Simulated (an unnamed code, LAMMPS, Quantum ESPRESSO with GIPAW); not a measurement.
# Si3Al8Sr7O25: predicting 29Si, 17O and 27Al parameters site by site

The model is an aluminosilicate glass of 43 atoms, Si3Al8Sr7O25, relaxed by DFT.

| atom | surroundings | further | mean bond (Å) | bridge angle (°) |
| --- | --- | --- | --- | --- |
| Si1 | Q2 | next 2 Al | 1.642 | 137 |
| Si2 | Q4 | next 3 Al, 1 Si | 1.643 | 136 |
| Si3 | Q3 | next 2 Al, 1 Si | 1.654 | 125 |
| Al4 | Al[4] | next 3 Al, 1 Si | 1.788 | 138 |
| Al5 | Al[4] | next 2 Al, 1 Si | 1.778 | 131 |
| Al6 | Al[4] | next 2 Al, 2 Si | 1.778 | 132 |
| Al7 | Al[4] | next 3 Al, 1 Si | 1.754 | 151 |
| Al8 | Al[4] | next 2 Al, 1 Si | 1.812 | 145 |
| Al9 | Al[4] | next 4 Al | 1.794 | 136 |
| Al10 | Al[4] | next 3 Al, 1 Si | 1.785 | 130 |
| Al11 | Al[4] | next 3 Al | 1.780 | 140 |
| O19 | bridging Al-O-Si | near 1 Sr | 1.687 | 146 |
| O20 | non-bridging Al-O | near 3 Sr | 1.746 | - |
| O21 | non-bridging Al-O | near 3 Sr | 1.767 | - |
| O22 | bridging Si-O-Si | - | 1.654 | 131 |
| O23 | non-bridging Si-O | near 3 Sr | 1.637 | - |
| O24 | bridging Al-O-Si | near 1 Sr | 1.712 | 127 |
| O25 | bridging Al-O-Al | near 2 Sr | 1.798 | 149 |
| O26 | bridging Al-O-Si | near 2 Sr | 1.739 | 125 |
| O27 | bridging Al-O-Al | near 2 Sr | 1.795 | 118 |
| O28 | bridging Al-O-Al | near 3 Sr | 1.804 | 104 |
| O29 | bridging Al-O-Al | near 1 Sr | 1.746 | 148 |
| O30 | bridging Al-O-Al | near 1 Sr | 1.783 | 160 |
| O31 | bridging Al-O-Al | near 2 Sr | 1.755 | 145 |
| O32 | bridging Al-O-Al | near 3 Sr | 1.765 | 141 |
| O33 | non-bridging Si-O | near 2 Sr | 1.611 | - |
| O34 | non-bridging Si-O | near 4 Sr | 1.663 | - |
| O35 | bridging Al-O-Si | - | 1.708 | 139 |
| O36 | bridging Al-O-Si | near 1 Sr | 1.703 | 153 |
| O37 | bridging Al-O-Al | near 2 Sr | 1.761 | 166 |
| O38 | bridging Al-O-Al | near 2 Sr | 1.813 | 107 |
| O39 | bridging Al-O-Si | near 2 Sr | 1.763 | 118 |
| O40 | non-bridging Al-O | near 4 Sr | 1.838 | - |
| O41 | bridging Al-O-Al | near 1 Sr | 1.764 | 158 |
| O42 | bridging Al-O-Al | near 2 Sr | 1.802 | 135 |
| O43 | bridging Al-O-Si | near 1 Sr | 1.732 | 119 |

Q: Estimate the NMR parameters of these atoms (PBE; GIPAW shieldings, PAW field gradients).

Shifts follow from reference lines fitted to measured solids with this functional and these files. 29Si: δ = (307.6 − σ) / 1.246, zero at TMS, fitted to 11 measured sites in Al2Si2O5(OH)4, Al2SiO5, BaSiO3, Li2Si2O5, LiAlSi2O6, Mg3Si4O10(OH)2, Na2Si2O5, SiO2 and SrLi2SiO4 and others, with a scatter of 1.4 ppm (standard error over the points kept); 27Al: δ = (560.1 − σ) / 0.902, zero at aqueous Al3+, fitted to 7 measured sites in Al2O3, Al2PO4(OH)3, Al2SiO5, AlOOH, AlPO4 and Na2Al2B2O7, with a scatter of 4.0 ppm (standard error over the points kept). Those crystals were relaxed in atoms and cell by the unnamed code on the PAW set used for this model (soft_1). The σ that goes into the lines is σ_iso plus the shape term of a spherical sample, 7.9 ppm here. The silicon line rests on four-coordinate oxides alone. Of the shifts, some of 27Al (fitted from 12.6 to 70.3 ppm) lie beyond the fitted range, where the error can exceed the scatter.

σ_iso holds no macroscopic shape term. C_Q is for 17O and 27Al.

| atom | σ_iso (ppm) | span (ppm) | δ_iso (ppm) | C_Q (MHz) | η_Q |
| --- | --- | --- | --- | --- | --- |
| Si1 | 397.0 | 18.1 | -78.1 | - | - |
| Si2 | 408.2 | 33.3 | -87.1 | - | - |
| Si3 | 403.2 | 87.9 | -83.1 | - | - |
| Al4 | 489.1 | 48.3 | 69.8 | -7.03 | 0.23 |
| Al5 | 480.2 | 43.9 | 79.7 | 5.85 | 0.93 |
| Al6 | 483.1 | 32.2 | 76.6 | -5.78 | 0.89 |
| Al7 | 486.7 | 19.1 | 72.5 | 2.82 | 0.75 |
| Al8 | 496.8 | 48.9 | 61.3 | -8.20 | 0.12 |
| Al9 | 484.8 | 28.2 | 74.7 | -5.08 | 0.41 |
| Al10 | 485.2 | 59.4 | 74.2 | -11.28 | 0.59 |
| Al11 | 478.8 | 21.2 | 81.3 | -2.98 | 0.46 |
| O19 | 170.3 | - | - | -3.85 | 0.44 |
| O20 | 34.7 | - | - | 1.54 | 0.36 |
| O21 | -8.0 | - | - | -1.24 | 0.67 |
| O22 | 180.9 | - | - | -5.50 | 0.31 |
| O23 | 99.0 | - | - | -2.39 | 0.80 |
| O24 | 161.0 | - | - | -4.08 | 0.41 |
| O25 | 150.0 | - | - | -3.08 | 0.26 |
| O26 | 156.4 | - | - | -3.47 | 0.27 |
| O27 | 167.8 | - | - | -2.42 | 0.73 |
| O28 | 161.9 | - | - | 1.99 | 0.31 |
| O29 | 159.3 | - | - | -2.70 | 0.51 |
| O30 | 144.3 | - | - | -3.84 | 0.36 |
| O31 | 180.5 | - | - | -2.41 | 0.30 |
| O32 | 175.9 | - | - | -1.87 | 0.90 |
| O33 | 122.2 | - | - | -3.34 | 0.54 |
| O34 | 77.3 | - | - | -2.69 | 0.47 |
| O35 | 175.3 | - | - | -4.24 | 0.48 |
| O36 | 179.7 | - | - | -4.55 | 0.45 |
| O37 | 172.4 | - | - | -2.33 | 0.60 |
| O38 | 148.6 | - | - | 2.31 | 0.86 |
| O39 | 159.1 | - | - | -3.43 | 0.84 |
| O40 | 30.2 | - | - | -2.16 | 0.24 |
| O41 | 177.4 | - | - | -3.23 | 0.26 |
| O42 | 142.4 | - | - | -2.70 | 0.32 |
| O43 | 190.5 | - | - | -3.62 | 0.93 |

The mean 29Si shift falls with the number of bridging anions, by 4 to 5 ppm per bridge from Q2 to Q4, the order on which Qn assignments rest, though with so few atoms angles weigh in as well. Non-bridging oxygens have smaller couplings than bridging ones (mean P_Q 2.3 against 3.4 MHz), as their bonds to the modifiers are more ionic. Al-O-Si bridges have a mean P_Q of 4.1 MHz and Si-O-Si bridges 5.6 MHz, the drop that parts them in ¹⁷O MQMAS. A cell this small, quenched at 100 K/ps, samples local units but gives no reliable shares of them. Strain and the lack of motion tend to raise the couplings of tetrahedral and modifier sites above measured ones. Non-bridging oxygen on aluminium is rare in real glasses unless modifiers are in large excess, and a fast quench makes more of it. In tests on four oxide crystals this set-up gave field gradients 4 to 9 % above those of a second PAW code at oxygen, and 6 % below at Al in corundum. Semilocal functionals place the empty d states of Sr too low, which deshields neighbouring O and F too much. The response used a single k-point, (¼, ¼, ¼). In tests on three oxide cells of about 25 atoms that left errors of 1 to 3.5 ppm on Si and Al, under 1 ppm on B, Li and H and 5 to 12 ppm on O (r.m.s., against a shifted 2×2×2 mesh); other nuclei were not tested. Spans missed by up to 10 ppm on Si and Al and by tens of ppm on O, so none are given for anions.

Measured cost of this study's runs, whether or not they are used above (PBE, Sr7Al8Si3O25, 43 atoms), on shared hosts:

| program | run | k-mesh | cutoff | hardware | wall time |
| --- | --- | --- | --- | --- | --- |
| unnamed code | SCF and fields at the nuclei | 2×2×2 | 420 eV | 4 threads of Arm Neoverse V2 | 30 s |

Each time is that of one step. Some steps read the files of earlier runs, which need not all be listed here.

[Hosts, paths, dates, database ids (printed as entryN), source tags and the programs' standing remarks are cut or masked in the printed files.]

[Where a shifted k mesh is named, it is that of the shielding runs; field gradients and relaxations by the unnamed code can have run on the unshifted mesh.]

[This study's Quantum ESPRESSO runs used a patched development version (8.0dev).]
